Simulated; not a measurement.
# What other settings do to the phonons of CaI2 monolayer (1T)

Which inputs matter for the phonons of CaI2 monolayer (1T), and which break the run?

Main program and level: unnamed code; DFT LDA, scalar-relativistic, plane waves, PAW.

**1. The starting structure**

The cell holds 3 atoms: 1 Ca and 2 I. Cell: a = 4.346 Å, b = 4.346 Å, c = 30.400 Å, α = 90.0°, β = 90.0°, γ = 120.0°. Vacuum lies along c.

**2. Zone-centre response**

The cell comes from relaxations at this level that are not shown. The zone centre comes first: it holds the modes that light can see, as far as symmetry allows. The response to a homogeneous field gives the Born charges and the dielectric tensor, and its change with displacement the Raman tensors.

Contents of input.yaml:

```yaml
crystal:
  lattice:
    - [4.3461199407, 0.0, 0.0]
    - [-2.1730599703, 3.7638502765, 0.0]
    - [0.0, 0.0, 30.4]
  atoms:
    - { symbol: Ca, position: [0.0, 0.0, 0.3289473684] }
    - { symbol: I, position: [0.3333333333, 0.6666666667, 0.3866146133] }
    - { symbol: I, position: [0.6666666667, 0.3333333333, 0.2712801236] }
  periodic: [true, true, false]
kpoints:
  mp_grid: { grid: [6, 6, 1] }
hamiltonian:
  xc: lda
scf:
  occupations: { method: fixed }
output:
  eigenvalues: true
phonons:
  method: dfpt
  dielectric: true
  raman: true
```

Launch:

```sh
$ dft run input.yaml --threads 8 --pin off --max-ram 14336MiB --backend cpu --events-out ev --progress --plain --runs-dir out
```

Numbers of over 12 decimals in the logs are rounded to 6 here.

What it wrote:

```text
Warning: phonons.dielectric: true without phonons.rigid_motions: the static dielectric tensor ε⁰ will be withheld (ε∞, Z* and the rows of modes are given); for a crystal or a slab, whose only rigid motions are the translations, set phonons.rigid_motions: translations
Warning: crystal.symmetry: narrowed to the stabiliser of the run's FFT grids — unitary ops 12 → 6. A phonons.method: dfpt run fills in the rows of the dynamical matrix that it does not solve by its symmetry operations, which is exact only for operations that map its FFT grids onto themselves: filled in by any other, the frequencies could depend on the order in which like atoms are typed, or, by more than the grids' own error, on where the crystal sits among the grids' points. Excluded: 6 operations. The run can therefore solve more perturbations, solve them on more k-points, or both, and cost more. [rest of the remark cut]
Engine: dft, aarch64-unknown-linux-gnu
Pseudopotentials: kind: paw
Pseudopotential: Ca, paw, valence charge 10, recommended cutoff 420 eV (normal), Ca.paw
Pseudopotential: I, paw, valence charge 17, recommended cutoff 420 eV (normal), I.paw
Functional definition: SPW92
  exchange = slater_x
  correlation = pw_c
Crystal: 3 atoms, lattice volume = 497.288 Å³
Basis set: ecut = 420 eV, 9779 PW (Γ), exchange–correlation on 60×60×432 points (8 copies of the dense FFT grid, shifted against one another)
Bands: 27, of which v1, the nominal top of the filled ones, is band 22 counted from 1 (21 counted from 0)
Symmetry: 12 space group operations
k-points: 13 of 36 (irreducible under 2 space group operations, time reversal used)
Non-local potential: Ca, projectors of the file, l = 0: 3, l = 1: 2, l = 2: 2
Non-local potential: I, projectors of the file, l = 0: 2, l = 1: 2, l = 2: 2, l = 3: 2
PAW form: soft (Blöchl's): semilocal exchange-correlation on the pseudo side does not see the compensation charge
PAW frozen core: Ca, regenerated for the run's functional, and the local potential with it (the file was generated under x = pbe(κ = 0.804, μ = 0.219515), c = pbe(β = 0.066725))
PAW frozen core: I, regenerated for the run's functional, and the local potential with it (the file was generated under x = pbe(κ = 0.804, μ = 0.219515), c = pbe(β = 0.066725))
PAW one-centre angular grid: Ca, 110 points (default); XC on 64 Gauss nodes
PAW one-centre angular grid: I, 590 points (default); XC on 64 Gauss nodes
Initial density: superposition of atomic densities (neutral atoms: chi_scale 0, normalization atom), corrected by the library's trained network
Initial wavefunctions: pseudopotential atomic-orbital guess
Functional: x = slater, c = lda
SCF iter   1: F=—  HF=-16489.149575 eV  |F-HF|=—  |Δ(HF+E_count)|=         —  Δρ=2.06e-3  dr2=1.10e-2  ethr=1.77e-3  ⟨swp⟩=11.8  Hψ=2443  notcnv=0  defer=33
preconditioner: auto → Resta (q_TF=auto, 1.821 Å⁻¹)  ε∞=1.5  [insulator: Δε(μ)=3.523 eV  Ē_g=9.311 eV  n_scr=58 (ndim 8)  ℏωp=6.7 eV  f_vac=0.758  ε∞_Penn≈1.5  vacuum switching on, ρ_ref=6.3e-3 e/Å³]
SCF iter   2: F=—  HF=-16489.148068 eV  |F-HF|=—  |Δ(HF+E_count)|=   1.51e-3  Δρ=1.05e-3  dr2=2.39e-3  ethr=2.51e-5  ⟨swp⟩=5.8  Hψ=797  notcnv=0  defer=39
SCF iter   3: F=—  HF=-16489.148429 eV  |F-HF|=—  |Δ(HF+E_count)|=   3.61e-4  Δρ=2.00e-4  dr2=4.32e-4  ethr=5.44e-6  ⟨swp⟩=4.5  Hψ=628  notcnv=0  defer=38
SCF iter   4: F=—  HF=-16489.148361 eV  |F-HF|=—  |Δ(HF+E_count)|=   6.85e-5  Δρ=5.78e-5  dr2=4.28e-5  ethr=9.82e-7  ⟨swp⟩=4.0  Hψ=807  notcnv=0  defer=38
SCF iter   5: F=—  HF=-16489.148347 eV  |F-HF|=—  |Δ(HF+E_count)|=   1.31e-5  Δρ=1.67e-5  dr2=4.05e-6  ethr=9.72e-8  ⟨swp⟩=4.0  Hψ=758  notcnv=0  defer=38
SCF iter   6: F=—  HF=-16489.148485 eV  |F-HF|=—  |Δ(HF+E_count)|=   1.38e-4  Δρ=5.44e-6  dr2=3.76e-7  ethr=9.20e-9  ⟨swp⟩=3.3  Hψ=504  notcnv=0  defer=38
SCF iter   7: F=—  HF=-16489.148485 eV  |F-HF|=—  |Δ(HF+E_count)|=   2.89e-8  Δρ=1.04e-6  dr2=4.95e-9  ethr=8.55e-10  ⟨swp⟩=3.9  Hψ=746  notcnv=0  defer=38
SCF iter   8: F=—  HF=-16489.148485 eV  |F-HF|=—  |Δ(HF+E_count)|=   2.65e-8  Δρ=2.91e-7  dr2=7.47e-10  ethr=1.12e-11  ⟨swp⟩=3.8  Hψ=781  notcnv=0  defer=38
SCF iter   9: F=-16489.148485 eV  HF=-16489.148485 eV  |F-HF|=3.64e-11  |Δ(HF+E_count)|=   2.44e-9  Δρ=3.18e-8  dr2=6.71e-12  ethr=1.00e-12  ⟨swp⟩=29.9  Hψ=4443  notcnv=0
SCF 1 converged in 9 iterations: F = -16489.148485 eV  dr2 = 6.71e-12
  greatest PAW one-centre occupation: 1.000 electrons in one spin orbital (limit 2), on the I atom at site 2 (counted from 0), in its partial waves of l = 2
DFPT response loops at Γ: preconditioner auto → none (the input reference at scf.mixing.eps_inf says where Resta's filter doesn't serve); β = 0.50; Broyden in place of MSR1
── the response to a field inside a basis, on 8×8×1 k-points: an SCF that follows is theirs, and a resumed run solves both again ──
Bands: 23, of which v1, the nominal top of the filled ones, is band 22 counted from 1 (21 counted from 0)
k-points: 20 of 64 (irreducible under 2 space group operations, time reversal used)
Initial density: handed on by an earlier stage of this run
Initial wavefunctions: pseudopotential atomic-orbital guess (no wavefunctions were taken with the density)
Eigensolver: Dense (20 Hₖ)
SCF iter   1: F=—  HF=-16489.142580 eV  |F-HF|=—  |Δ(HF+E_count)|=         —  Δρ=3.36e-5  dr2=1.43e-6  ethr=1.00e-1
preconditioner: auto → Resta (q_TF=auto, 1.821 Å⁻¹)  ε∞=1.7  [insulator: Δε(μ)=3.602 eV  Ē_g=7.785 eV  n_scr=58 (ndim 8)  ℏωp=6.7 eV  f_vac=0.757  ε∞_Penn≈1.7  vacuum switching on, ρ_ref=4.4e-3 e/Å³]
SCF iter   2: F=—  HF=-16489.142581 eV  |F-HF|=—  |Δ(HF+E_count)|=   1.16e-6  Δρ=1.69e-5  dr2=3.63e-7  ethr=3.25e-9
SCF iter   3: F=—  HF=-16489.142582 eV  |F-HF|=—  |Δ(HF+E_count)|=   4.85e-7  Δρ=1.76e-6  dr2=4.36e-8  ethr=8.25e-10
SCF iter   4: F=—  HF=-16489.142582 eV  |F-HF|=—  |Δ(HF+E_count)|=   3.78e-9  Δρ=4.66e-7  dr2=1.14e-9  ethr=9.91e-11
SCF iter   5: F=-16489.142582 eV  HF=-16489.142582 eV  |F-HF|=1.71e-10  |Δ(HF+E_count)|=   1.67e-9  Δρ=1.22e-7  dr2=5.67e-11  ethr=2.59e-12
SCF 1 converged in 5 iterations: F = -16489.142582 eV  dr2 = 5.67e-11
  greatest PAW one-centre occupation: 1.000 electrons in one spin orbital (limit 2), on the I atom at site 1 (counted from 0), in its partial waves of l = 2
DFPT response loops at Γ: mixed as the last ones told, above
DFPT response loops at Γ: mixed as the last ones told, above
SCF converged after 9 iterations
Free energy (F): -16489.148485 eV
Harris-Foulkes:  -16489.148485 eV  (|F-HF|=3.64e-11)
Internal energy: -16489.148485 eV  (E = F + TS)
E sigma→0 (E₀):  -16489.148485 eV
Fermi energy:    -6.735800 eV
--- Per-component energies (eV) ---
  E_band       = -1420.968602
  E_kinetic    = 658.320456
  E_local      = -66167.947033  (includes V_loc(G=0)·N_el)
  E_nonlocal   = -103.547795
  E_hartree    = 32763.845737
  E_xc         = -390.544279
  E_vxc        = -428.304725  (∫ρ·V_xc dr)
  E_paw        = -10137.229438  (= ΣΔE_a)
  E_vpaw       = -907.181070  (= ΣTr[D̂ρ^β])
  E_aug_tail   = 0.000100  (compensation charges beyond the density's cutoff)
  E_ewald      = 26886.108172
  E_core_change = 1.845596  (= ΣΔE_core)
  E_smearing   = -0.000000  (= −TS)
  E_closure    = -0.000000  (closes the sum)
  Σ components = -16489.148485   (vs F -16489.148485, Δ=0.00e0)
--- Band table (eV; the first three rows and the last of 13) ---
  k-point 0: bands = [... 18 lower, -7.4782, -7.2937, -6.7358, -6.7358, -2.3264, -2.2470, -2.2470, -1.8818, ... 1 higher]
  k-point 1: bands = [... 18 lower, -7.5085, -7.4662, -7.1039, -6.9391, -2.5679, -1.9365, -1.9250, -1.5079, ... 1 higher]
  k-point 2: bands = [... 18 lower, -8.0430, -7.5608, -7.3102, -7.2945, -3.0161, -1.5360, -1.3868, -1.0017, ... 1 higher]
  k-point 12: bands = [... 18 lower, -8.0054, -7.8022, -7.7122, -7.4865, -2.6447, -1.7023, -1.2271, -0.8783, ... 1 higher]
--- Phonons (Γ-DFPT): 6 representative perturbations + reference, on 13 of 36 k-points (Σ response iterations 27) ---
  ASR residual: 8.247e-5 → 0.000e0 eV/Å²; symmetrization residual: 7.804e-5 eV/Å²
  The last average, over the group as it would stand without the narrowing to the FFT grids, took up to 6.238e-6 eV/Å² of the zone centre's force constants
  ASR residual per site (eV/Å²): 8.25e-5 1.43e-5 2.57e-5
  Γ frequencies (cm⁻¹): 0.00 0.00 0.00 71.47 71.47 92.07 166.95 166.95 234.79
  ε∞ (high-frequency dielectric tensor):
        1.707116     0.000000     0.000000
        0.000000     1.707116    -0.000000
        0.000000    -0.000000     1.170256
  α∞ (the layer's polarisability for a field applied outside it; Å, Gaussian; ε∞ is over the cell's 30.400 Å):
        1.710624     0.000000     0.000000
        0.000000     1.710624    -0.000000
        0.000000    -0.000000     0.411875
  ε⁰ (static dielectric tensor): not given — the deck does not say what the cell's rigid motions are, and on a molecule in a box or a wire the rigid rotations would enter the sum over the modes at Γ. For a crystal or a slab, whose only rigid motions are the translations, set phonons.rigid_motions: translations.
  Born effective charges Z* (e; rows j = field, columns β = displacement):
    site 0:
         2.42151    0.00000    0.00000
         0.00000    2.42151   -0.00000
        -0.00000   -0.00000    0.41182
    site 1:
        -1.21075   -0.00000   -0.00000
        -0.00000   -1.21075    0.00000
         0.00000    0.00000   -0.20591
    site 2:
        -1.21075   -0.00000   -0.00000
        -0.00000   -1.21075    0.00000
         0.00000    0.00000   -0.20591
  Z* charge neutrality: 1.513e-3 e pre-enforcement
  solved inside a basis spanned on kpoints, on 8×8×1 k-points: ε∞ is read to err by 2.9e-3, Z* by 1.8e-2 e (field_mesh: kpoints solves on kpoints); Z* is corrected for what the basis lacks
  Raman tensors (in the event stream and the table raman_tensors.tsv): an entry may err by 2.5e-1 Å², one of the second-order susceptibility by 4.3e-21 pm/V (basis, points and sum rule); their sum over the sites missed zero by 2.220e-16 Å² ahead of its enforcement
  optical modes at Γ without the LO–TO term, one row a degenerate level:
      ω (cm⁻¹)  modes    IR ((D/Å)²/amu)  static Raman (Å⁴/amu)  depolarisation
         71.47      2             0.0000                 1.3763           0.750
         92.07      1             0.0000                 1.3111           0.009
        166.95      2             7.8168                 0.0000               —
        234.79      1             0.1130                 0.0000               —
```

The job ended after 2.4 min (8 threads of Arm Neoverse V2, shared host; peak memory 2.5 GiB; 17 min of CPU time).

This step gave:

| Quantity | Value |
| --- | --- |
| gap on the k-mesh | 3.544 eV |
| sum-rule residual before enforcement | 8.25e-5 eV/Å² |
| miss of the charge sum rule | 0.001513 e |
| estimated error of the dielectric tensor | 0.002870 |
| estimated error of the Born charges | 0.01847 e |
| point group | -3m |
| area per atom | 5.453 Å² |
| highest optical mode at the zone centre (no LO-TO term) | 234.8 cm⁻¹ |
| lowest optical zone-centre mode | 71.47 cm⁻¹ |
| largest Born charge (third of the trace) | 1.752 e |

Without the LO-TO term. Patterns of degenerate modes are one choice out of their space. Modes at Γ, with each element's share of the kinetic energy:

| mode | frequency (cm⁻¹) | symmetry | Ca % | I % |
| --- | --- | --- | --- | --- |
| 1 | 0.0 | acoustic | 14 | 86 |
| 2 | 0.0 | acoustic | 14 | 86 |
| 3 | 0.0 | acoustic | 14 | 86 |
| 4 | 71.5 | Eg | 0 | 100 |
| 5 | 71.5 | Eg | 0 | 100 |
| 6 | 92.1 | A1g | 0 | 100 |
| 7 | 166.9 | Eu | 86 | 14 |
| 8 | 166.9 | Eu | 86 | 14 |
| 9 | 234.8 | A2u | 86 | 14 |

Displacements in mode 5 (71.5 cm⁻¹), the largest set to 1:
```
Ca1  0.00  0.00  0.00
I2   1.00  0.03  0.00
I3  -1.00 -0.03  0.00
```

Displacements in mode 8 (166.9 cm⁻¹), the largest set to 1:
```
Ca1  1.00  0.00  0.00
I2  -0.16  0.00  0.00
I3  -0.16  0.00  0.00
```

Before it was imposed, the acoustic sum rule was missed by 8.2e-5 eV/Å² and the charge sum rule by 0.0015 e. Small misses are needed for a sound result but don't prove that mesh and cutoff are converged. The lowest optical mode is real, 71.5 cm⁻¹.

**3. Response at finite wavevector**

Stability and thermal properties need the whole zone. Linear response on a 3×3×1 q mesh gives force constants as far as a supercell of that size would, and the tensors from the zone-centre run are typed in so that the long-range dipole term is interpolated apart.

input.yaml, the sections that differ from step 2:

```yaml
phonons:
  method: dfpt
  qmesh: [3, 3, 1]
  temperatures: { t_max: 1000, t_step: 50 }
  qpath:
    path:
      - [0.0, 0.0, 0.0]
      - [0.5, 0.0, 0.0]
      - [0.33333333, 0.33333333, 0.0]
      - [0.0, 0.0, 0.0]
    npoints: 10
  isolated: true
  non_analytic_term:
    high_frequency_dielectric_tensor: [[1.7071, 0.0, 0.0], [0.0, 1.7071, 0.0], [0.0, 0.0, 1.1703]]
    born_effective_charges:
      - { species: Ca, tensor: [[2.4215, 0.0, 0.0], [0.0, 2.4215, 0.0], [0.0, 0.0, 0.4118]] }
      - { species: I, tensor: [[-1.2108, 0.0, 0.0], [0.0, -1.2108, 0.0], [0.0, 0.0, -0.2059]] }
      - { species: I, tensor: [[-1.2108, 0.0, 0.0], [0.0, -1.2108, 0.0], [0.0, 0.0, -0.2059]] }
    source: "zone-centre run at this cell"
# crystal, kpoints, hamiltonian, scf, output: as in step 2
```

What it wrote:

```text
Warning: phonons: the dynamical matrix that this run interpolates holds no multipole term above the dipole-dipole one, and a site of this crystal is no centre of inversion, so its interpolated transverse optical and acoustic branches and sound speeds can stay off near Gamma, and the density of states and the thermodynamics with them. What a run solves at a wave vector of phonons.qpoints, Gamma apart, where the deck admits one, is free of this, and under fd what a larger phonons.supercell samples
[...]
Crystal: 3 atoms, lattice volume = 497.288 Å³
Basis set: ecut = 420 eV, 9779 PW (Γ), exchange–correlation on 60×60×432 points (8 copies of the dense FFT grid, shifted against one another)
Bands: 27, of which v1, the nominal top of the filled ones, is band 22 counted from 1 (21 counted from 0)
Symmetry: 12 space group operations
k-points: 7 of 36 (irreducible under 6 space group operations, time reversal used)
[...]
SCF iter   1: F=—  HF=-16489.149807 eV  |F-HF|=—  |Δ(HF+E_count)|=         —  Δρ=2.06e-3  dr2=1.11e-2  ethr=1.77e-3  ⟨swp⟩=11.3  Hψ=1242  notcnv=0  defer=17
[...]
SCF iter  10: F=-16489.148485 eV  HF=-16489.148485 eV  |F-HF|=1.09e-11  |Δ(HF+E_count)|=  3.38e-10  Δρ=7.55e-9  dr2=3.08e-13  ethr=1.00e-12  ⟨swp⟩=32.0  Hψ=2060  notcnv=0
SCF 1 converged in 10 iterations: F = -16489.148485 eV  dr2 = 3.08e-13
[...]
NSCF: frozen V_eff on 7 k-points
[...]
DFPT response loops at q = (0, 0, 0) (fractional): preconditioner auto → none (the input reference at scf.mixing.eps_inf says where Resta's filter doesn't serve); β = 0.50; Broyden in place of MSR1
[...]
SCF converged after 10 iterations
Free energy (F): -16489.148485 eV
[...]
Internal energy: -16489.148485 eV  (E = F + TS)
E sigma→0 (E₀):  -16489.148485 eV
Fermi energy:    -6.735801 eV
[...]
--- Band table (eV; the first three rows and the last of 7) ---
  k-point 0: bands = [... 18 lower, -7.4782, -7.2937, -6.7358, -6.7358, -2.3264, -2.2470, -2.2470, -1.8818, ... 1 higher]
  k-point 1: bands = [... 18 lower, -7.5085, -7.4662, -7.1039, -6.9391, -2.5679, -1.9365, -1.9250, -1.5079, ... 1 higher]
  k-point 2: bands = [... 18 lower, -8.0430, -7.5608, -7.3102, -7.2945, -3.0161, -1.5360, -1.3868, -1.0017, ... 1 higher]
  k-point 6: bands = [... 18 lower, -8.6311, -8.0226, -7.6452, -7.6452, -1.9168, -1.7332, -1.7332, -0.6901, ... 1 higher]
--- Phonons (Γ-DFPT): 6 representative perturbations + reference (Σ response iterations 25) ---
  ASR residual: 4.063e-5 → 0.000e0 eV/Å²; symmetrization residual: 2.982e-5 eV/Å²
[...]
ASR residual per site (eV/Å²): 4.06e-5 2.80e-5 2.54e-5
  Γ frequencies (cm⁻¹): 0.00 0.00 0.00 71.47 71.47 92.07 166.95 166.95 234.79
--- Phonons (arbitrary-q DFPT): 3 irreducible q on the 3×3×1 mesh ---
  q = [0.0000, 0.0000, 0.0000] (star 1, of the zone-centre solve; hermiticity 8.50e-6, symmetrization 8.49e-11, taken by the last average 1.54e-6): -0.00 0.00 0.00 71.47 71.47 92.07 166.95 166.95 234.79
  q = [0.0000, 0.3333, 0.0000] (star 6, 9 solved perturbations on 21 of 36 k-point pairs; hermiticity 1.15e-5, symmetrization 5.92e-10, taken by the last average 1.72e-6): 27.14 38.49 59.69 71.11 83.07 89.91 168.54 178.04 219.87
  q = [0.3333, 0.3333, 0.0000] (star 2, 6 solved perturbations in 93 linear systems a pass and spin channel, the states on 21 of 36 k-point pairs; hermiticity 1.57e-5, symmetrization 1.21e-6, taken by the last average 2.64e-6): 36.60 64.04 64.04 76.53 76.53 87.52 165.45 195.69 195.69
  sum rule: each row above includes the acoustic sum rule's correction from the zone centre's row sums; it moved no ω² by more than (0.53 cm⁻¹)²
  mesh force constants: q→R imaginary residual 0.00e0; ASR residual 4.063e-5 → 0.000e0 eV/Å²; symmetrization residual 3.553e-15 eV/Å²
  interpolated dispersion: 31 rows × 9 modes
  density of states and harmonic sums: on the 18×18×1 q-mesh, interpolated from the force constants of a 3×3×1 supercell (with the dipole–dipole term of supplied tensors)
  largest difference from the sums on the solved wave vectors: F 1.10e-1 eV, S 1.37e-4 and C_V 2.63e-5 eV/K
  zero-point energy: 0.057896 eV/cell   skipped modes (ω ≤ 0): 4, of them read as no rigid motion or as one in doubt: 1 (1.852e-2 modes/cell left out, lowest -0.66 cm⁻¹)   left out of the sums: 3.09e-3 of the cell's modes: C_V's classical limit lies that fraction below 3 k_B per atom; for a crystal, a wire or a layer, F and S can be off by more, and a phonons.interpolated_qmesh denser along its periods is the remedy for the sampling
```

It took 71 s on 8 threads; peak memory 1.7 GiB.

Numbers from this step:

- sum-rule residual before enforcement: 4.06e-5 eV/Å²
- lowest frequency on the path: -0.8526 cm⁻¹
- highest frequency on the path or at a solved wavevector: 234.8 cm⁻¹
- lowest mode on the q mesh (acoustic modes at Γ apart): 27.14 cm⁻¹

Frequencies (cm⁻¹) solved at each irreducible wavevector; negative means imaginary. Frequencies by wavevector, by row:

| q in reciprocal lattice units | star | mode 1 | mode 2 | mode 3 | mode 4 | mode 5 | mode 6 | mode 7 | mode 8 | mode 9 |
| --- | --- | --- | --- | --- | --- | --- | --- | --- | --- | --- |
| 0 0 0 | 1 | 0 | 0 | 0 | 71.5 | 71.5 | 92.1 | 166.9 | 166.9 | 234.8 |
| 0 0.3333 0 | 6 | 27.1 | 38.5 | 59.7 | 71.1 | 83.1 | 89.9 | 168.5 | 178 | 219.9 |
| 0.3333 0.3333 0 | 2 | 36.6 | 64 | 64 | 76.5 | 76.5 | 87.5 | 165.4 | 195.7 | 195.7 |

Symmetry leaves 3 wavevectors to solve. The lowest mode among them, the acoustic zeros apart, lies at q = (0, 0.333, 0) and is real, 27.1 cm⁻¹.

(Part 1 of 2 ends here.)

[Logs are printed without paths, hosts, clocks, repeated set-up lines and the standing remarks that a program may print on its own settings, such as how far it seeks lower states.]

[Hosts, paths, dates, database ids (printed as entryN), source tags and the programs' standing remarks are cut or masked in the printed files.]
